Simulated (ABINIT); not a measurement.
# Calculated records

```cif
data_li3sf
_symmetry_space_group_name_H-M 'Pm-3m'
_symmetry_Int_Tables_number 221
_cell_length_a 4.3907
_cell_length_b 4.3907
_cell_length_c 4.3907
_cell_angle_alpha 90.000
_cell_angle_beta 90.000
_cell_angle_gamma 90.000
_cell_volume 84.64
loop_
_atom_site_label
_atom_site_type_symbol
_atom_site_symmetry_multiplicity
_atom_site_Wyckoff_symbol
_atom_site_fract_x
_atom_site_fract_y
_atom_site_fract_z
_atom_site_occupancy
F1 F 1 a 0.00000 0.00000 0.00000 1
S1 S 1 b 0.50000 0.50000 0.50000 1
Li1 Li 3 c 0.50000 0.50000 0.00000 1
_calc_subject 'Li3SF (Pm-3m): third-order response'
_calc_method 'DFT LDA, scalar-relativistic, plane waves, PseudoDojo norm-conserving pseudopotentials'
_calc_program 'ABINIT 10.8.3'
_calc_settings_of_one_run 'cutoff 34 Ha, 4×4×4 k-mesh, nonlocal form Legendre, fixed occupations, q point (0, 0, 0), field response on, Raman on, tolvrs 1.00e-10'
_calc_notes 'The structure was built from a prototype and need not be the compound’s stable phase. The program’s warnings: input ival=0 not equal disk file ival=11
. The base run prints -0.86 GPa, mostly the error of a finite basis; the relaxation, with a smoothed and higher cutoff, had brought the cell to rest. These are harmonic frequencies at zero temperature: anharmonic shifts and linewidths and thermal expansion are left out.'
_calc_space_group_after_relaxation 'Pm-3m'
_calc_volume_per_atom '16.9 Å³'
_calc_highest_optical_zone_centre_mode_no_lo_to_term '677.6 cm⁻¹'
_calc_lowest_optical_zone_centre_mode '-222.8 cm⁻¹'
_calc_highest_mode_moved_by_the_lo_to_term '722.8 cm⁻¹'
_calc_mean_high_frequency_dielectric_constant '2.73'
_calc_largest_born_charge_in_size_third_of_the_trace '1.44 e'
_calc_imaginary_optical_modes_at_the_zone_centre_no_q_mesh_in_this_session 'yes'
```

Wall times in the study that this comes from, which may hold more runs than are used here (ABINIT, LDA, Li3SF, 5 atoms, k-mesh 4×4×4), on shared hosts:

| run | cutoff | hardware | runs | wall time |
| --- | --- | --- | --- | --- |
| single point | 34 Ha | 4 MPI ranks of Arm Neoverse V1 | 2 | 6.7 to 19 s each |
| relax cell and atoms | 34 Ha | 4 MPI ranks of Arm Neoverse V1 | 2 | 20 s to 2.7 min each |
| relax cell and atoms | 42 Ha | 4 MPI ranks of Arm Neoverse V1 | 1 | 42 s |
| non-self-consistent bands | 34 Ha | 4 MPI ranks of Arm Neoverse V1 | 1 | 8 s |
| zone-centre linear response | 34 Ha | 4 MPI ranks of Arm Neoverse V1 | 1 | 3.1 min |
| zone-centre analysis | 34 Ha | 1 thread of Arm Neoverse V1 | 2 | 1.5 s each |

Each time is that of one step. Some steps read the files of earlier runs, which need not all be listed here.

[Host names and launcher messages were left out of these logs when they were recorded.]

[Logs are printed without paths, hosts, clocks, repeated set-up lines and the standing remarks that a program may print on its own settings, such as how far it seeks lower states.]

[Hosts, paths, dates, database ids (printed as entryN), source tags and the programs' standing remarks are cut or masked in the printed files.]
